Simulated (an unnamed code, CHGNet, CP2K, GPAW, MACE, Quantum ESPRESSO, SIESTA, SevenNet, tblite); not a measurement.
# Running random packing of Ge16S84 (at. %) (83 atoms) with GPAW

How do the settings of GPAW change the result for random packing of Ge16S84 (at. %) (83 atoms)? A plane-wave run serves as the yardstick.

Method: the method is named at each step, in GPAW 26.7.0.

## (1) The starting structure

The cell holds 83 atoms: 13 Ge and 70 S. Its edges and angles: a = 12.944 Å, b = 12.944 Å, c = 12.944 Å, α = 90.0°, β = 90.0°, γ = 90.0°. 83 atoms (13 Ge, 70 S) packed at random in a cube at 2.44 g/cm³ and pushed apart as soft spheres; a start for melting by ab initio MD, not an equilibrated structure. Then every atom was moved at random, 0.03 Å r.m.s. a Cartesian component.

The yardstick, on the same geometry:

| Quantity | Value |
| --- | --- |
| method | Kohn-Sham DFT, PBE, PAW, plane waves (unnamed code); cutoff 420 eV, Γ point, fermi-dirac smearing of 0.05 eV; PAW set soft_2 |
| r.m.s. force component | 0.8084 eV/Å |
| longest force | 3.012 eV/Å |
| pressure | -6.789 GPa |
| SCF cycles | 10 |
| time | 28 s on 4 threads of Intel Xeon Platinum 8259CL at 2.50GHz (Skylake/Cascade Lake), shared host |
| CPU time | 1.7 min |

## (2) PBE, LCAO dzp, h 0.2 Å

Method: Kohn-Sham DFT, PBE, PAW, atomic orbitals (dzp).

Contents of run.py:

```python
import numpy as np
from ase.io import read
from gpaw import GPAW, FermiDirac

atoms = read("structure.xyz")
atoms.calc = GPAW(
    mode="lcao",
    basis="dzp",
    h=0.2,
    xc="PBE",
    kpts={"size": (1, 1, 1), "gamma": True},
    occupations=FermiDirac(0.05),
    maxiter=200,
    symmetry={"point_group": False},
    txt="gpaw.txt",
)
energy = atoms.get_potential_energy(force_consistent=True)
forces = atoms.get_forces()
print(f"energy {energy:.6f} eV")
print("forces (eV/A)")
for i, (a, f) in enumerate(zip(atoms, forces)):
    print(f"{i:4d} {a.symbol:2s} {f[0]:10.5f} {f[1]:10.5f} {f[2]:10.5f}")
print(f"Fermi level {atoms.calc.get_fermi_level():.4f} eV")
for k in range(len(atoms.calc.get_ibz_k_points())):
    for s in range(atoms.calc.get_number_of_spins()):
        e = atoms.calc.get_eigenvalues(kpt=k, spin=s)
        n = np.searchsorted(e, atoms.calc.get_fermi_level())
        print(f"k {k} spin {s} levels about the Fermi level:", np.round(e[max(n - 6, 0):n], 4).tolist(), "|", np.round(e[n:n + 6], 4).tolist())
```

Contents of structure.xyz:

```xyz
83
Lattice="12.94450 0.00000 0.00000 0.00000 12.94450 0.00000 0.00000 0.00000 12.94450" Properties=species:S:1:pos:R:3 pbc="T T T"
Ge 3.64427 1.13057 12.54969
Ge 2.06439 9.68961 10.71352
Ge 7.21954 1.44810 3.95105
Ge 7.39701 7.68424 7.49642
Ge 2.77388 4.55646 2.00963
Ge 12.02557 3.04532 3.86911
Ge 4.16036 4.56099 5.80587
Ge 10.76413 10.15561 8.29924
Ge 0.05255 0.55118 12.31980
Ge 5.67060 8.88303 9.62773
Ge 6.00754 1.98012 1.59657
Ge 1.42001 7.18523 7.18251
Ge 2.52987 11.92396 2.58657
S 10.61928 12.53105 4.76901
S 1.92821 0.64231 4.24955
S 12.64794 8.72162 6.21582
S 4.60488 2.54994 9.56508
S 1.78129 2.91329 9.86979
S 12.74231 7.61939 2.66773
S 12.60108 0.49021 9.07151
S 7.66586 6.48545 4.23091
S 7.90404 5.36472 10.73837
S 12.31501 10.94224 11.24437
S 11.68047 5.73532 11.57730
S 2.10905 0.46924 9.86345
S 5.20136 9.38735 4.08088
S 6.89372 7.25759 0.88372
S 8.61573 9.68805 9.51473
S 0.15287 5.70231 1.02197
S 1.27387 10.97952 12.81104
S 10.28363 6.68247 4.08671
S 6.98343 11.08761 2.20768
S 0.99504 1.94478 2.32431
S 9.70941 12.06039 0.72256
S 11.56850 1.87087 7.44179
S 7.00168 12.63810 8.89106
S 2.94565 9.00031 1.14391
S 4.28372 9.34813 11.78493
S 9.28418 8.25911 5.85998
S 5.92651 0.89097 10.96464
S 8.06404 4.21758 6.91573
S 4.75037 6.10424 9.65129
S 2.66903 5.05729 12.37947
S 4.04140 6.70163 4.54261
S 4.53498 6.80661 2.21726
S 3.95778 7.46017 7.06122
S 6.04379 4.23363 8.41121
S 9.24600 3.15936 3.95493
S 7.79479 11.31246 11.36475
S 2.60042 8.66116 5.28692
S 3.93396 10.53993 8.85973
S 11.61406 9.86449 2.47861
S 8.32914 8.04850 11.68474
S 5.33663 0.13799 5.26207
S 10.55184 7.82586 9.47952
S 2.57311 7.76424 9.37803
[... 23 atom lines left out ...]
S 0.09178 11.69497 4.59141
S 1.47943 3.16118 4.83205
S 9.74333 5.32174 12.83098
S 8.96277 10.37618 3.26344
```

The run is started by

```
> OMP_NUM_THREADS=1 python run.py > output.txt
```

Log:

```text
energy -255.598410 eV
forces (eV/A)
   0 Ge    1.12099    0.26479   -0.77418
   1 Ge   -0.21768    0.10051    0.29130
   2 Ge   -0.20347   -0.28097    0.67313
   3 Ge    0.25334    0.72937   -0.66648
   4 Ge    0.58709    0.56582   -0.90320
   5 Ge    0.19474   -0.39911   -1.34668
   6 Ge    0.06429   -0.80794   -0.54094
   7 Ge    0.15719   -0.83437    0.25517
   8 Ge   -1.01461   -0.29810   -0.43529
   9 Ge   -0.10311   -0.15993    0.10307
  10 Ge   -0.11816    0.59114   -0.57945
  11 Ge   -0.97727   -0.16369   -0.14632
  12 Ge    0.36248   -0.53879    0.28423
  13 S     1.54334    0.05443   -1.89755
  14 S     0.29938   -1.12733   -1.47990
  15 S     0.56525    1.01592    0.99873
  16 S     1.00767   -0.69263    0.10580
  17 S    -1.11764   -0.73011    0.92113
  18 S    -1.11904   -0.35645   -1.43823
  19 S    -0.34634    0.35557   -1.07299
  20 S     1.27749   -0.28989    0.18701
  21 S     0.64044    0.90994    0.86976
  22 S     1.15880    0.72561    0.81551
  23 S    -1.03839   -0.35744    0.15386
[...]
75 S    -1.34643    1.02893    0.26356
  76 S     0.65104    0.16883    0.35955
  77 S    -0.54773   -0.78126   -0.38352
  78 S     2.12191   -0.46630    0.67300
  79 S    -1.07462    0.41527    0.13006
  80 S    -0.32376    0.59110    1.42654
  81 S     0.45903   -0.57570   -0.93637
  82 S    -2.06278    0.80441   -1.64321
Fermi level 2.8998 eV
k 0 spin 0 levels about the Fermi level: [2.7633, 2.8133, 2.8241, 2.8291, 2.8533, 2.8699] | [2.9039, 2.957, 2.9697, 2.9936, 2.9985, 3.0196]
```

gpaw.txt:

```text
Input parameters:
  mode=LCAO(),
  basis={'default': 'dzp'},
  h=0.2,
  kpts=MonkhorstPack(size=(1, 1, 1), gamma=True),
  maxiter=200,
  occupations=Occupations(name='fermi-dirac', width=0.05, fixmagmom=False),
  symmetry=Symmetry(point_group=False),
  xc=XC(name='PBE')
Unit cell  # Å
| periodic |         x |         y |         z |   lengths |    angles |
|----------|-----------|-----------|-----------|-----------|-----------|
|      yes | 12.944500 |  0.000000 |  0.000000 | 12.944500 | 90.000000 |
|      yes |  0.000000 | 12.944500 |  0.000000 | 12.944500 | 90.000000 |
|      yes |  0.000000 |  0.000000 | 12.944500 | 12.944500 | 90.000000 |
Number of symmetries: 1
Symmetry operations  # r_c * U_cc + t_c -> r_c
|   | kind |            matrix            |
|---|------|------------------------------|
| 0 |  E   |  1, 0, 0,  0, 1, 0,  0, 0, 1 |
BZ-sampling:
  Number of BZ points: 1
  Number of IBZ points: 1
  Monkhorst-Pack size: [1, 1, 1]
  Monkhorst-Pack shift: [0, 0, 0]
[... lines left out ...]
  Fermi-Dirac:
[... lines left out ...]
    Stencil: 6*3+1=19 point O(h^6) finite-difference Laplacian
xc functional:
  name: PBE with 2 nearest neighbor stencil
interpolation: tri-quintic # 5. degree polynomial
convergence criteria:
- Maximum [total energy] change in last 3 cyles: 0.0005 eV / valence electron
- Maximum integral of absolute [dens]ity change: 0.0001 electrons / valence electron
- Maximum integral of absolute [eigenst]ate change: 4e-08 eV^2 / valence electron
maximum number of iterations: 200
SCF iterations
|iter     |      energy | eigst |  dens |
|---------|-------------|-------|-------|
|iter:   1| -268.841843 |      c|       |
|iter:   2| -263.446752 |      c| -1.02 |
|iter:   3| -271.183703 |      c| -1.09 |
|iter:   4| -261.404836 |      c| -1.05 |
[...]
|iter:   9| -255.496173 |      c| -1.76 |
|iter:  10| -255.433419 |      c| -1.89 |
|iter:  11| -255.393470c|      c| -1.97 |
|iter:  12| -255.332994c|      c| -2.04 |
|iter:  13| -255.333868c|      c| -2.18 |
[...]
|iter:  27| -255.259479c|      c| -3.88 |
|iter:  28| -255.259571c|      c| -3.90 |
|iter:  29| -255.259571c|      c| -4.14c|
Converged in 29 steps
Energy contributions relative to reference atoms: (reference = -1502302.684911)
Energy contributions:
  Kinetic:          51.613993
  Coulomb:        -107.958938
  Zero:              3.095615
  External:          0.000000
  Xc:             -201.671403
  Entropy:          -0.677677
  Spinorbit:         0.000000
  ----------------------------
  Free energy:    -255.598410
  Extrapolated:   -255.259571
dipole moment: (-23.188496, -77.334982, 61.477824)  # |e|*Ang
Fermi level: 2.900
Eigenvalues  # (at kpt = [0.000, 0.000, 0.000])
| band index |      eig [eV] | occ [0-2] |
|------------|---------------|-----------|
|          0 |       -12.614 |     2.000 |
|        ... |               |           |
|        228 |         2.718 |     1.948 |
|        229 |         2.759 |     1.886 |
[...]
|        243 |         3.079 |     0.054 |
|        ... |               |           |
|        287 |         4.665 |     0.000 |
Gap: 0.034 eV
Transition (v -> c):
  (s=0, k=0, n=235, [0.00, 0.00, 0.00]) -> (s=0, k=0, n=236, [0.00, 0.00, 0.00])
No difference between direct/indirect transitions
```

Banners, paths, timers and routine set-up lines are dropped from the logs unmarked, and long logs keep their key lines alone; longer cuts are marked.

Against the reference:

- r.m.s. force component: 0.7484 eV/Å
- r.m.s. difference of force components: 126.3 meV/Å
- longest difference of force vectors: 401.5 meV/Å
- force difference over r.m.s. force: 15.62 %
- slope of forces against the reference's: 0.9164
- correlation of force components: 0.9898

Length of the force difference by element (eV/Å):

```
element  atoms  mean  most
     Ge     13  0.20  0.34
      S     70  0.20  0.40
```

A closer look about S83, which bears the longest force: 9 atoms, nearest first, numbered in the order of the input, with positions taken from that point.

```
atom      x      y      z  distance (Å)     Fx     Fy  Fz (eV/Å)
 S83   0.00   0.00   0.00          0.00  -2.06   0.80      -1.64
 S32  -1.98   0.71  -1.06          2.35   1.16  -1.18       2.10
 S74   0.70  -0.73  -2.22          2.44   0.64  -0.25       0.70
 S52   2.65  -0.51  -0.78          2.81   0.57  -0.07       0.21
 S14   1.66   2.15   1.51          3.11   1.54   0.05      -1.90
 S34   0.75   1.68  -2.54          3.14   0.21   0.79      -0.93
 S39   0.32  -2.12   2.60          3.37   0.02  -0.33      -0.23
 S61  -1.17   0.38   3.49          3.70   0.12  -0.52       0.95
 S58   2.33   2.89  -0.78          3.79  -0.52  -0.43       1.39
```

Atoms are counted from 1 here, from 0 in the log.

Forces lie 16 % from the reference's.

## (3) PBE, LCAO szp(dzp), h 0.2 Å

Method: Kohn-Sham DFT, PBE, PAW, atomic orbitals (szp(dzp)).

run.py: that of step 2 with these lines changed.

```diff
@@ -7,3 +7,3 @@
     mode="lcao",
-    basis="dzp",
+    basis="szp(dzp)",
     h=0.2,
```

structure.xyz is that of step 2.

Log:

```text
energy -245.167026 eV
forces (eV/A)
   0 Ge    0.97165    0.26793   -0.72456
   1 Ge   -0.37389    0.63552    0.00539
   2 Ge   -0.10263   -0.71340    0.92272
   3 Ge    0.07670    0.57216   -0.63655
   4 Ge    0.30949    0.56068   -0.76482
   5 Ge    0.03083   -0.34416   -1.37479
   6 Ge    0.03077   -1.00814   -0.41719
   7 Ge    0.43646   -0.67896    0.01217
   8 Ge   -0.98229   -0.32293   -0.30178
   9 Ge    0.03906   -0.06586   -0.00625
  10 Ge   -0.38458    0.60095   -0.73637
  11 Ge   -1.09105   -0.38758   -0.09148
  12 Ge    0.47074   -0.79572   -0.22905
  13 S     1.35288    0.00031   -1.67064
  14 S     0.29608   -0.76584   -1.45066
  15 S     0.33879    1.17060    0.89302
  16 S     0.78004   -0.71420    0.07396
  17 S    -0.83374   -0.52323    0.75141
  18 S    -0.94391   -0.47758   -1.13710
  19 S    -0.26627    0.13141   -0.92594
  20 S     1.24752   -0.22249    0.19856
  21 S     0.62210    1.03462    0.85038
  22 S     1.06375    0.62967    0.69077
  23 S    -0.70408   -0.21495   -0.11806
[...]
75 S    -1.28407    0.79157    0.20998
  76 S     0.76281    0.00043    0.53621
  77 S    -0.63337   -0.84042   -0.36545
  78 S     2.00005   -0.55368    0.70580
  79 S    -1.12813    0.32340    0.07495
  80 S    -0.06580    0.85779    1.34993
  81 S    -0.03380   -0.60945   -0.67978
  82 S    -1.82358    0.84567   -1.11624
Fermi level 3.0615 eV
k 0 spin 0 levels about the Fermi level: [2.928, 2.983, 2.9833, 2.9914, 3.0176, 3.0347] | [3.0647, 3.1163, 3.1338, 3.1481, 3.1609, 3.1738]
```

gpaw.txt:

```text
Input parameters:
  mode=LCAO(),
  basis={'default': 'szp(dzp)'},
  h=0.2,
  kpts=MonkhorstPack(size=(1, 1, 1), gamma=True),
  maxiter=200,
  occupations=Occupations(name='fermi-dirac', width=0.05, fixmagmom=False),
  symmetry=Symmetry(point_group=False),
  xc=XC(name='PBE')
Unit cell  # Å
| periodic |         x |         y |         z |   lengths |    angles |
[... lines left out ...]
  Fermi-Dirac:
[... lines left out ...]
convergence criteria:
- Maximum [total energy] change in last 3 cyles: 0.0005 eV / valence electron
[... lines left out ...]
Converged in 29 steps
[... lines left out ...]
  Free energy:    -245.167026
  Extrapolated:   -244.822745
dipole moment: (-23.307360, -76.839923, 61.859170)  # |e|*Ang
Fermi level: 3.062
Eigenvalues  # (at kpt = [0.000, 0.000, 0.000])
| band index |      eig [eV] | occ [0-2] |
|------------|---------------|-----------|
|          0 |       -12.505 |     2.000 |
|        ... |               |           |
|        228 |         2.879 |     1.949 |
|        229 |         2.919 |     1.891 |
[...]
|        243 |         3.237 |     0.059 |
|        ... |               |           |
|        287 |         4.811 |     0.000 |
Gap: 0.030 eV
Transition (v -> c):
  (s=0, k=0, n=235, [0.00, 0.00, 0.00]) -> (s=0, k=0, n=236, [0.00, 0.00, 0.00])
No difference between direct/indirect transitions
```

Numbers from this run, and their distance from the reference:

```
r.m.s. force component                  : 0.704 eV/Å
r.m.s. difference of force components   : 292.5 meV/Å
longest difference of force vectors     : 1061 meV/Å
force difference over r.m.s. force      : 36.18 %
slope of forces against the reference's : 0.8138
correlation of force components         : 0.9344
```

This is a coarse setting, run to see what it loses.

Against the first run (16 %), the force difference from the reference is 36 %, with 747 basis functions against 1079: the smaller basis costs accuracy.

## (4) PBE, LCAO dzp, h 0.2 Å, other mixer settings

Method: Kohn-Sham DFT, PBE, PAW, atomic orbitals (dzp).

run.py: that of step 3 with these lines changed.

```diff
@@ -2,3 +2,3 @@
 from ase.io import read
-from gpaw import GPAW, FermiDirac
+from gpaw import GPAW, FermiDirac, Mixer
 
@@ -7,3 +7,3 @@
     mode="lcao",
-    basis="szp(dzp)",
+    basis="dzp",
     h=0.2,
@@ -12,2 +12,3 @@
     occupations=FermiDirac(0.05),
+    mixer=Mixer(0.1, 5, 50),
     maxiter=200,
```

structure.xyz is that of step 3.

Log:

```text
energy -255.598397 eV
forces (eV/A)
   0 Ge    1.11691    0.26664   -0.77154
   1 Ge   -0.21842    0.10138    0.29181
   2 Ge   -0.20208   -0.27929    0.67342
   3 Ge    0.25339    0.72511   -0.66385
   4 Ge    0.58396    0.56757   -0.90141
   5 Ge    0.19252   -0.39719   -1.34526
   6 Ge    0.06276   -0.80879   -0.53809
   7 Ge    0.16178   -0.83010    0.25435
   8 Ge   -1.01519   -0.29926   -0.43272
   9 Ge   -0.10153   -0.16012    0.10287
  10 Ge   -0.11832    0.59103   -0.58095
  11 Ge   -0.97681   -0.16880   -0.14654
  12 Ge    0.36240   -0.53914    0.27987
  13 S     1.54273    0.05380   -1.89580
  14 S     0.29563   -1.11958   -1.47679
  15 S     0.56042    1.01445    0.99798
  16 S     1.00619   -0.68975    0.10595
  17 S    -1.12196   -0.72691    0.92096
  18 S    -1.11814   -0.35515   -1.43912
  19 S    -0.34636    0.36244   -1.07264
  20 S     1.27774   -0.29247    0.18636
  21 S     0.64244    0.90838    0.87205
  22 S     1.15658    0.72280    0.81744
  23 S    -1.03521   -0.36379    0.15381
[...]
75 S    -1.34875    1.02996    0.27114
  76 S     0.64614    0.17051    0.35949
  77 S    -0.55321   -0.78145   -0.38040
  78 S     2.12176   -0.46701    0.67295
  79 S    -1.07597    0.41462    0.13239
  80 S    -0.32120    0.58267    1.42283
  81 S     0.45653   -0.57966   -0.93948
  82 S    -2.05953    0.80238   -1.64179
Fermi level 2.8997 eV
k 0 spin 0 levels about the Fermi level: [2.7633, 2.8132, 2.8242, 2.8289, 2.8532, 2.8699] | [2.9037, 2.9569, 2.9694, 2.9935, 2.9985, 3.0196]
```

gpaw.txt:

```text
Input parameters:
  mode=LCAO(),
  basis={'default': 'dzp'},
  h=0.2,
  kpts=MonkhorstPack(size=(1, 1, 1), gamma=True),
  maxiter=200,
  mixer=Pulay(name='pulay', nmaxold=5, beta=0.1, weight=50, sigma=0.015, g_ss=None),
  occupations=Occupations(name='fermi-dirac', width=0.05, fixmagmom=False),
  symmetry=Symmetry(point_group=False),
  xc=XC(name='PBE')
Unit cell  # Å
[... lines left out ...]
  Fermi-Dirac:
[... lines left out ...]
convergence criteria:
- Maximum [total energy] change in last 3 cyles: 0.0005 eV / valence electron
[... lines left out ...]
Converged in 44 steps
[... lines left out ...]
  Free energy:    -255.598397
  Extrapolated:   -255.259553
dipole moment: (-23.189700, -77.333699, 61.476862)  # |e|*Ang
Fermi level: 2.900
Eigenvalues  # (at kpt = [0.000, 0.000, 0.000])
| band index |      eig [eV] | occ [0-2] |
|------------|---------------|-----------|
|          0 |       -12.614 |     2.000 |
|        ... |               |           |
|        228 |         2.718 |     1.949 |
|        229 |         2.759 |     1.886 |
[...]
|        243 |         3.079 |     0.054 |
|        ... |               |           |
|        287 |         4.665 |     0.000 |
Gap: 0.034 eV
Transition (v -> c):
  (s=0, k=0, n=235, [0.00, 0.00, 0.00]) -> (s=0, k=0, n=236, [0.00, 0.00, 0.00])
No difference between direct/indirect transitions
```

Compared with the plane-wave run:

| Item | Value |
| --- | --- |
| r.m.s. force component | 0.7477 eV/Å |
| r.m.s. difference of force components | 126.2 meV/Å |
| longest difference of force vectors | 397.2 meV/Å |
| force difference over r.m.s. force | 15.61 % |
| slope of forces against the reference's | 0.9156 |
| correlation of force components | 0.9899 |
| energy less the same-level run's | 0.0002 meV/atom |
| r.m.s. force difference from the same-level run | 2.893 meV/Å |

Against the first run (16 %), the force difference from the reference is 16 % (44 SCF steps against 29): another solver or mixer reaches the same state.

(Continued in part 2 of 2.)

[Also dropped from logs without a mark: logging warnings of Python, and SIESTA's first energy breakdown and zero terms.]

[Logs are printed without paths, hosts, clocks, repeated set-up lines and the standing remarks that a program may print on its own settings, such as how far it seeks lower states.]

[Hosts, paths, dates, database ids (printed as entryN), source tags and the programs' standing remarks are cut or masked in the printed files.]

[This study's Quantum ESPRESSO runs used version 7.5.]
